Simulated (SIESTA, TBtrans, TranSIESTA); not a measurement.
# Transport through 2 layers of 2H-MoS2 between Mg(111) leads, the lead typed as fcc, part 3 of 5

A study of how the conductance of 2 layers of 2H-MoS2 between Mg(111) leads, the lead typed as fcc changes with the level of theory. The current runs along the third cell vector; the first and last atoms are layers of the leads.

SIESTA 5.4.2, TranSIESTA 5.4.2 and TBtrans 5.4.2; PBE, numerical atomic orbitals (DZP), PseudoDojo norm-conserving files converted to PSML; other levels are named step by step (the session's first sound run).

So far, conductance (G₀): step 4 (T(E) at 0 V, case PBE, DZP) 0.0242. Also open channels of the lead: step 4 1.12.

## (5) The junction at zero bias, case basis TZP

This step: PBE, numerical atomic orbitals (TZP), PseudoDojo norm-conserving files converted to PSML; open system by non-equilibrium Green functions (TranSIESTA 5.4.2).

Changed here: basis TZP. A smaller basis is cheaper as a rule and a larger one more complete; the conductance shows what that is worth. The electrode was run again at this level first.

File DEV.fdf:

```
SystemLabel DEV
NumberOfAtoms 19
NumberOfSpecies 3
%block ChemicalSpeciesLabel
  1 12 Mg
  2 16 S
  3 42 Mo
%endblock ChemicalSpeciesLabel
LatticeConstant 1.0 Ang
%block LatticeVectors
  3.196123 0.000000 0.000000
  1.598061 2.767923 0.000000
  0.000000 0.000000 46.155479
%endblock LatticeVectors
AtomicCoordinatesFormat Ang
%block AtomicCoordinatesAndAtomicSpecies
  0.000000 0.000000 1.304812 1
  1.598061 0.922641 3.914435 1
  3.196123 1.845282 6.524058 1
  0.000000 0.000000 9.133681 1
  1.598061 0.922641 11.743304 1
  3.196123 1.845282 14.352928 1
  0.000000 0.000000 17.152928 2
  1.598061 0.922641 18.712928 3
  0.000000 0.000000 20.272928 2
  1.598061 0.922641 23.272928 2
  0.000000 0.000000 24.832928 3
  1.598061 0.922641 26.392928 2
  3.196123 1.845282 29.192928 1
  0.000000 0.000000 31.802551 1
  1.598061 0.922641 34.412174 1
  3.196123 1.845282 37.021797 1
  0.000000 0.000000 39.631421 1
  1.598061 0.922641 42.241044 1
  3.196123 1.845282 44.850667 1
%endblock AtomicCoordinatesAndAtomicSpecies
XC.Functional GGA
XC.Authors PBE
PAO.BasisSize TZP
PAO.EnergyShift 0.01 Ry
PAO.SplitNorm 0.15
Mesh.Cutoff 300 Ry
ElectronicTemperature 300 K
Spin non-polarized
MaxSCFIterations 200
SCF.MustConverge true
SCF.DM.Tolerance 0.002
SCF.H.Tolerance 0.03 eV
TS.SCF.DM.Tolerance 0.0001
TS.SCF.H.Tolerance 2.205e-04 Ry
SCF.Mixer.Method Pulay
SCF.Mixer.Weight 0.05
SCF.Mixer.History 10
WriteMullikenPop 1
%block kgrid.MonkhorstPack
  8 0 0 0.0
  0 8 0 0.0
  0 0 2 0.0
%endblock kgrid.MonkhorstPack
%block TS.Elecs
  Left
  Right
%endblock TS.Elecs
%block TS.Elec.Left
  HS ELEC.TSHS
  DM-init bulk
  chemical-potential Left
  semi-inf-direction -A3
  electrode-position 1
  bulk true
  Eta 0.0001 eV
  Out-of-core true
  tbt.Out-of-core false
%endblock TS.Elec.Left
%block TS.Elec.Right
  HS ELEC.TSHS
  DM-init bulk
  chemical-potential Right
  semi-inf-direction +A3
  electrode-position end -1
  bulk true
  Eta 0.0001 eV
  Out-of-core true
  tbt.Out-of-core false
%endblock TS.Elec.Right
%block TS.ChemPots
  Left
  Right
%endblock TS.ChemPots
%block TS.ChemPot.Left
  mu V/2
  contour.eq
    begin
      C-Left
      T-Left
    end
%endblock TS.ChemPot.Left
%block TS.Contour.C-Left
  part circle
  from -100.0 eV + V/2 to -10 kT + V/2
  points 40
  method g-legendre
%endblock TS.Contour.C-Left
%block TS.Contour.T-Left
  part tail
  from prev to inf
  points 10
  method g-fermi
%endblock TS.Contour.T-Left
%block TS.ChemPot.Right
  mu -V/2
  contour.eq
    begin
      C-Right
      T-Right
    end
%endblock TS.ChemPot.Right
%block TS.Contour.C-Right
  part circle
  from -100.0 eV - V/2 to -10 kT - V/2
  points 40
  method g-legendre
%endblock TS.Contour.C-Right
%block TS.Contour.T-Right
  part tail
  from prev to inf
  points 10
  method g-fermi
%endblock TS.Contour.T-Right
TS.Elecs.Neglect.Principal true
TS.Contours.Eq.Pole 2.5 eV
%block TS.Contours.nEq
  neq
%endblock TS.Contours.nEq
%block TS.Contour.nEq.neq
  part line
  from -|V|/2 - 5 kT to |V|/2 + 5 kT
  delta 0.02 eV
  method mid-rule
%endblock TS.Contour.nEq.neq
Diag.ParallelOverK true
SaveElectrostaticPotential true
DM.UseSaveDM true
SolutionMethod transiesta
TS.Voltage 0 eV
TS.SCF.dQ.Converge false
TS.Contours.nEq.Eta 0.005 eV
```

Command:

```
> OMP_NUM_THREADS=1 mpirun -n 4 siesta DEV.fdf > tzp.scf0.out
```

Log:

```text
[...]
initatomlists: Number of atoms, orbitals, and projectors:     19   248   212
siesta: k-grid: Number of k-points = 77
ts: Voltage                                         =    0.0000 Volts
Attempting to read DM, EDM from TSDE file... Failed...
Attempting to read DM from file... Failed...
InitMesh: MESH = 30 x 30 x 486 = 437400
[...]
iscf     Eharris(eV)        E_KS(eV)     FreeEng(eV)     dDmax    Ef(eV) dHmax(eV)
[...]
ts-scf:   15   -28609.955315   -28609.955173   -28609.955173  0.000063 -3.564472  0.014848
[...]
ts-scf:   17   -28609.959531   -28609.958647   -28609.958647  0.000048 -3.564472  0.003304
ts-q:   121.704    29.693     0.298    29.693     0.305 -0.302E-03
ts-scf:   18   -28609.958848   -28609.958747   -28609.958747  0.000034 -3.564472  0.002148
[...]
SCF Convergence by DM+H criterion
max |DM_out - DM_in|         :     0.0000344196
max |H_out - H_in|      (eV) :     0.0021481287
     Q(TS) - Q(dev)          :    -0.0003017016
SCF cycle converged after 18 iterations
Total charge                  [Q]  :    181.99970
Excess charge                [dQ]  : -3.01702E-04
siesta:         Total =  -26028.340022
siesta:         Fermi =      -3.564472
Job completed
```

Wall time 94 s (4 MPI ranks of Arm Neoverse V1, shared host); peak memory 0.96 GiB.

The open region is not held to a fixed charge; it ends 3.0e-4 electron under neutrality, which is small.

## (6) T(E) at 0 V, case basis TZP

This step: PBE, numerical atomic orbitals (TZP), PseudoDojo norm-conserving files converted to PSML; open system by non-equilibrium Green functions (TBtrans 5.4.2).

File TBT.fdf:

```
TS.Voltage 0 eV
%block TBT.k
  16 0 0 0.0
  0 16 0 0.0
  0 0 1 0.0
%endblock TBT.k
%block TBT.Contour.line
  from -1.02 eV to 1.02 eV
  delta 0.04 eV
  method mid-rule
%endblock TBT.Contour.line
TBT.T.Bulk true
TBT.DOS.Gf true
TBT.T.Eig 0
TBT.Elecs.Eta 0.0001 eV
%include DEV.fdf
```

Command:

```
> OMP_NUM_THREADS=1 mpirun -n 4 tbtrans TBT.fdf > tzp.tbt0.out
```

Log:

```text
[set-up: chosen lines alone; mixer, timer, moment and ruler lines and repeats of a warning are left out throughout]
                           *  WELCOME TO TBtrans  *
reinit: Reading from file TBT.fdf
reinit: System Label: DEV
tbt: Number of transport k-points = 130
tbt: Electronic temperature (reference)             =  300.0000 K
tbt: No applied bias
tbt:           >> Electrodes <<
tbt: >> Left
tbt:   Chemical shift                               =    0.000000 eV
tbt:   Electronic temperature                       =  300.000000 K
[...]
tbt:   Electronic temperature                       =  300.000000 K
tbt:   Electrode self-energy imaginary Eta          =  0.1000E-03 eV
ts:              >> TBtrans contour <<
 Left principal cell is perfect!
 Right principal cell is perfect!
Region (13): [A]-device
  [ 4 -- 16 ]
  [ 1 -- 3 ]
  [ 4 -- 5 ]
  [ 17 -- 19 ]
  [ 15 -- 16 ]
Region (6): [TRI] device region
tbt: [memory] sum of electrode and sparse: 3.500 MB
tbt: Estimated file size of DEV.TBT.nc: 6.356 MB
[...]
Currents (ensure entire Fermi function window):
Left -> Right, V [V] / I [A]:  0.00000     V /  0.00000     A
Left -> Right, V [V] / P [W]:  0.00000     V /  0.00000     W
```

The job ended after 15 s (4 MPI ranks; peak memory 0.17 GiB).

One spin. The transmission by energy, zero at the Fermi level:

energy (eV), transmission and a bar:
```
   -1.000      0.013 #
   -0.920      0.004 
   -0.880      0.002 
   -0.800      0.001 
   -0.720      0.001 
   -0.640      0.002 
   -0.600      0.002 
   -0.520      0.002 
   -0.440      0.003 
   -0.360      0.004 
   -0.320      0.004 
   -0.240      0.005 
   -0.160      0.007 
   -0.120      0.009 #
   -0.040      0.015 #
    0.000      0.020 #
    0.040      0.027 ##
    0.120      0.051 ###
    0.160      0.083 #####
    0.240      0.107 #######
    0.320      0.160 ###########
    0.360      0.210 ##############
    0.440      0.261 #################
    0.520      0.375 #########################
    0.600      0.426 ############################
    0.640      0.445 ##############################
    0.720      0.348 #######################
    0.800      0.289 ###################
    0.880      0.383 ##########################
    0.920      0.387 ##########################
    1.000      0.449 ##############################
```

The conductance is 0.0216 G0, 11 % under that of the case PBE, DZP. The thermopower is negative, since T(E) rises through the Fermi level. By hand: Mott's formula S = −(π²k²T/3e) d ln T/dE has the factor 7.33 µV/K × eV at 300 K; T(−0.05 eV) = 0.01387 and T(+0.05 eV) = 0.02994 give a slope of 7.70 per eV and S ≈ -56.4 µV/K, against -58.0 from the full integral. Per area that is a resistance of 0.0529 Ω µm².

## (7) Self-consistent junction, 0 V, case basis TZP, energy shift 0.002 Ry

This step: PBE, numerical atomic orbitals (TZP), PseudoDojo norm-conserving files converted to PSML; open system by non-equilibrium Green functions (TranSIESTA 5.4.2).

Changed here: basis TZP, energy shift 0.002 Ry. A smaller basis is cheaper as a rule and a larger one more complete; the conductance shows what that is worth. The electrode was run again at this level first.

DEV.fdf: that of step 5 with these lines changed.

```diff
@@ -39,3 +39,3 @@
 PAO.BasisSize TZP
-PAO.EnergyShift 0.01 Ry
+PAO.EnergyShift 0.002 Ry
 PAO.SplitNorm 0.15
```

Command:

```
> OMP_NUM_THREADS=1 mpirun -n 4 siesta DEV.fdf > long.scf0.out
```

Log:

```text
[...]
initatomlists: Number of atoms, orbitals, and projectors:     19   248   212
siesta: k-grid: Number of k-points = 77
ts: Voltage                                         =    0.0000 Volts
Attempting to read DM, EDM from TSDE file... Failed...
Attempting to read DM from file... Failed...
InitMesh: MESH = 30 x 30 x 486 = 437400
[...]
iscf     Eharris(eV)        E_KS(eV)     FreeEng(eV)     dDmax    Ef(eV) dHmax(eV)
[...]
ts-scf:   26   -28612.103445   -28612.102659   -28612.102659  0.000209 -4.215930  0.008673
[...]
ts-scf:   28   -28612.106090   -28612.104830   -28612.104830  0.000126 -4.215930  0.004201
ts-q:   121.940    29.919     0.062    29.919     0.076 -0.349E-02
ts-scf:   29   -28612.106171   -28612.105496   -28612.105496  0.000043 -4.215930  0.002806
[...]
SCF Convergence by DM+H criterion
max |DM_out - DM_in|         :     0.0000429416
max |H_out - H_in|      (eV) :     0.0028061283
     Q(TS) - Q(dev)          :    -0.0034930783
SCF cycle converged after 29 iterations
Total charge                  [Q]  :    181.99651
Excess charge                [dQ]  : -3.49308E-03
siesta:         Total =  -26035.082738
siesta:         Fermi =      -4.215930
Job completed
```

Run time: 2.8 min. Hardware: 4 MPI ranks; peak memory 1.1 GiB.

The open region is not held to a fixed charge; it ends 0.0035 electron under neutrality, which is small.

## (8) Transmission at zero bias, case basis TZP, energy shift 0.002 Ry

This step: PBE, numerical atomic orbitals (TZP), PseudoDojo norm-conserving files converted to PSML; open system by non-equilibrium Green functions (TBtrans 5.4.2).

TBT.fdf is that of step 6.

Command:

```
> OMP_NUM_THREADS=1 mpirun -n 4 tbtrans TBT.fdf > long.tbt0.out
```

Log:

```text
[set-up: chosen lines alone; mixer, timer, moment and ruler lines and repeats of a warning are left out throughout]
                           *  WELCOME TO TBtrans  *
reinit: Reading from file TBT.fdf
reinit: System Label: DEV
tbt: Number of transport k-points = 130
tbt: Electronic temperature (reference)             =  300.0000 K
tbt: No applied bias
tbt:           >> Electrodes <<
tbt: >> Left
tbt:   Chemical shift                               =    0.000000 eV
tbt:   Electronic temperature                       =  300.000000 K
[...]
tbt:   Electronic temperature                       =  300.000000 K
tbt:   Electrode self-energy imaginary Eta          =  0.1000E-03 eV
ts:              >> TBtrans contour <<
 Left principal cell is perfect!
 Right principal cell is perfect!
Region (13): [A]-device
  [ 4 -- 16 ]
  [ 1 -- 3 ]
  [ 4 -- 6 ]
  [ 17 -- 19 ]
  [ 14 -- 16 ]
Region (5): [TRI] device region
tbt: [memory] sum of electrode and sparse: 5.031 MB
tbt: Estimated file size of DEV.TBT.nc: 6.358 MB
[...]
Currents (ensure entire Fermi function window):
Left -> Right, V [V] / I [A]:  0.00000     V /  0.00000     A
Left -> Right, V [V] / P [W]:  0.00000     V /  0.00000     W
```

It took 16 s on 4 MPI ranks; peak memory 0.18 GiB.

One spin. Table of transmission by energy, zero at the Fermi level:

```csv
energy (eV),transmission
-1.000,0.00851
-0.920,0.00265
-0.800,0.00140
-0.720,0.00138
-0.600,0.00179
-0.520,0.00223
-0.440,0.00286
-0.320,0.00478
-0.240,0.00554
-0.160,0.00855
-0.040,0.0172
0.000,0.0233
0.040,0.0317
0.160,0.0865
0.240,0.117
0.320,0.183
0.440,0.288
0.520,0.395
0.600,0.440
0.640,0.453
0.720,0.348
0.800,0.318
0.880,0.375
0.920,0.333
1.000,0.439
```

The conductance is 0.0250 G0, 3.3 % over that of the case PBE, DZP. The thermopower is negative, since T(E) rises through the Fermi level. By hand: Mott's formula S = −(π²k²T/3e) d ln T/dE has the factor 7.33 µV/K × eV at 300 K; T(−0.05 eV) = 0.01614 and T(+0.05 eV) = 0.03454 give a slope of 7.61 per eV and S ≈ -55.8 µV/K, against -56.4 from the full integral. Per area that is a resistance of 0.0458 Ω µm².

## (9) Self-consistent junction, 0 V, case basis SZP

This step: PBE, numerical atomic orbitals (SZP), PseudoDojo norm-conserving files converted to PSML; open system by non-equilibrium Green functions (TranSIESTA 5.4.2).

Changed here: basis SZP. A smaller basis is cheaper as a rule and a larger one more complete; the conductance shows what that is worth. The electrode was run again at this level first.

DEV.fdf: that of step 7 with these lines changed.

```diff
@@ -38,4 +38,4 @@
 XC.Authors PBE
-PAO.BasisSize TZP
-PAO.EnergyShift 0.002 Ry
+PAO.BasisSize SZP
+PAO.EnergyShift 0.01 Ry
 PAO.SplitNorm 0.15
```

Command:

```
> OMP_NUM_THREADS=1 mpirun -n 4 siesta DEV.fdf > szp.scf0.out
```

Log:

```text
[...]
initatomlists: Number of atoms, orbitals, and projectors:     19   166   212
siesta: k-grid: Number of k-points = 77
ts: Voltage                                         =    0.0000 Volts
Attempting to read DM, EDM from TSDE file... Failed...
Attempting to read DM from file... Failed...
InitMesh: MESH = 30 x 30 x 486 = 437400
[...]
iscf     Eharris(eV)        E_KS(eV)     FreeEng(eV)     dDmax    Ef(eV) dHmax(eV)
[...]
ts-scf:   12   -28612.731399   -28612.731224   -28612.731224  0.000058 -3.478693  0.006945
[...]
ts-scf:   14   -28612.733011   -28612.732653   -28612.732653  0.000053 -3.478693  0.003675
ts-q:   121.597    29.582     0.404    29.582     0.417  0.149E-03
ts-scf:   15   -28612.733300   -28612.732975   -28612.732975  0.000025 -3.478693  0.001987
[...]
SCF Convergence by DM+H criterion
max |DM_out - DM_in|         :     0.0000245764
max |H_out - H_in|      (eV) :     0.0019871224
     Q(TS) - Q(dev)          :     0.0001490815
SCF cycle converged after 15 iterations
Total charge                  [Q]  :    182.00015
Excess charge                [dQ]  :  1.49081E-04
siesta:         Total =  -26025.771421
siesta:         Fermi =      -3.478693
Job completed
```

Elapsed: 38 s, on 4 MPI ranks; peak memory 0.83 GiB.

The open region is not held to a fixed charge; it ends 1.5e-4 electron over neutrality, which is small.

## (10) T(E) at 0 V, case basis SZP

This step: PBE, numerical atomic orbitals (SZP), PseudoDojo norm-conserving files converted to PSML; open system by non-equilibrium Green functions (TBtrans 5.4.2).

TBT.fdf is that of step 8.

Command:

```
> OMP_NUM_THREADS=1 mpirun -n 4 tbtrans TBT.fdf > szp.tbt0.out
```

Log:

```text
[set-up: chosen lines alone; mixer, timer, moment and ruler lines and repeats of a warning are left out throughout]
                           *  WELCOME TO TBtrans  *
reinit: Reading from file TBT.fdf
reinit: System Label: DEV
tbt: Number of transport k-points = 130
tbt: Electronic temperature (reference)             =  300.0000 K
tbt: No applied bias
tbt:           >> Electrodes <<
tbt: >> Left
tbt:   Chemical shift                               =    0.000000 eV
tbt:   Electronic temperature                       =  300.000000 K
[...]
tbt:   Electronic temperature                       =  300.000000 K
tbt:   Electrode self-energy imaginary Eta          =  0.1000E-03 eV
ts:              >> TBtrans contour <<
 Left principal cell is perfect!
 Right principal cell is perfect!
Region (13): [A]-device
  [ 4 -- 16 ]
  [ 1 -- 3 ]
  [ 4 -- 5 ]
  [ 17 -- 19 ]
  [ 15 -- 16 ]
Region (6): [TRI] device region
tbt: [memory] sum of electrode and sparse: 1.536 MB
tbt: Estimated file size of DEV.TBT.nc: 4.282 MB
[...]
Currents (ensure entire Fermi function window):
Left -> Right, V [V] / I [A]:  0.00000     V /  0.00000     A
Left -> Right, V [V] / P [W]:  0.00000     V /  0.00000     W
```

The job ended after 7.1 s (4 MPI ranks; peak memory 0.19 GiB).

One spin. Transmission against energy, zero at the Fermi level:

```csv
energy (eV),transmission
-1.000,0.0269
-0.960,0.0184
-0.880,0.00569
-0.840,0.00329
-0.800,0.00251
-0.720,0.00148
-0.680,0.00150
-0.640,0.00157
-0.560,0.00184
-0.520,0.00203
-0.440,0.00261
-0.400,0.00295
-0.360,0.00328
-0.280,0.00389
-0.240,0.00469
-0.200,0.00575
-0.120,0.00870
-0.080,0.0121
-0.040,0.0154
0.000,0.0211
0.040,0.0296
0.080,0.0448
0.120,0.0548
0.200,0.108
0.240,0.112
0.280,0.125
0.360,0.175
0.400,0.207
0.440,0.271
0.520,0.386
0.560,0.409
0.640,0.314
0.680,0.279
0.720,0.232
0.800,0.213
0.840,0.338
0.880,0.458
0.920,0.540
0.960,0.515
1.000,0.464
```

The conductance is 0.0232 G0, 4.0 % under that of the case PBE, DZP. The thermopower is negative, since T(E) rises through the Fermi level. Per area that is a resistance of 0.0492 Ω µm².

## (11) The junction at zero bias, case periodic cell

This step: PBE, numerical atomic orbitals (DZP), PseudoDojo norm-conserving files converted to PSML; periodic run of the junction (SIESTA 5.4.2).

Changed here: periodic cell. A periodic run needs no contour and no self-energies in its cycle; at zero bias it agrees with the open one where the leads screen well.

DEV.fdf: that of step 9 with these lines changed.

```diff
@@ -38,3 +38,3 @@
 XC.Authors PBE
-PAO.BasisSize SZP
+PAO.BasisSize DZP
 PAO.EnergyShift 0.01 Ry
@@ -46,6 +46,4 @@
 SCF.MustConverge true
-SCF.DM.Tolerance 0.002
-SCF.H.Tolerance 0.03 eV
-TS.SCF.DM.Tolerance 0.0001
-TS.SCF.H.Tolerance 2.205e-04 Ry
+SCF.DM.Tolerance 0.0001
+SCF.H.Tolerance 0.001 eV
 SCF.Mixer.Method Pulay
@@ -143,5 +141,3 @@
 DM.UseSaveDM true
-SolutionMethod transiesta
-TS.Voltage 0 eV
-TS.SCF.dQ.Converge false
-TS.Contours.nEq.Eta 0.005 eV
+SolutionMethod diagon
+TS.HS.Save true
```

Command:

```
> OMP_NUM_THREADS=1 mpirun -n 4 siesta DEV.fdf > periodic.scf0.out
```

Log:

```text
[...]
initatomlists: Number of atoms, orbitals, and projectors:     19   207   212
siesta: k-grid: Number of k-points = 77
Attempting to read DM from file... Failed...
InitMesh: MESH = 30 x 30 x 486 = 437400
[...]
iscf     Eharris(eV)        E_KS(eV)     FreeEng(eV)     dDmax    Ef(eV) dHmax(eV)
[...]
scf:   29   -26027.693526   -26027.693522   -26027.705565  0.000142 -3.011749  0.063330
   scf:   30   -26027.693531   -26027.693542   -26027.705603  0.000270 -3.011674  0.005329
   scf:   31   -26027.693531   -26027.693537   -26027.705603  0.000085 -3.011659  0.009729
   scf:   32   -26027.693543   -26027.693541   -26027.705603  0.000037 -3.011669  0.000864
[...]
SCF Convergence by DM+H criterion
max |DM_out - DM_in|         :     0.0000368207
max |H_out - H_in|      (eV) :     0.0008643943
SCF cycle converged after 32 iterations
siesta:         Total =  -26027.693541
siesta:         Fermi =      -3.011669
Job completed
```

Wall time 44 s (4 MPI ranks); peak memory 0.88 GiB.

Counted from each run's Fermi level, the end layer's on-site energies lie 0.018 eV from those of the bulk electrode, a small step on average.

(Continued in part 4 of 5.)

[Logs are printed without paths, hosts, clocks, repeated set-up lines and the standing remarks that a program may print on its own settings, such as how far it seeks lower states.]

[Hosts, paths, dates, database ids (printed as entryN), source tags and the programs' standing remarks are cut or masked in the printed files.]

[The hand estimate by Mott's formula is printed only where it lies within 25 % of the full integral.]
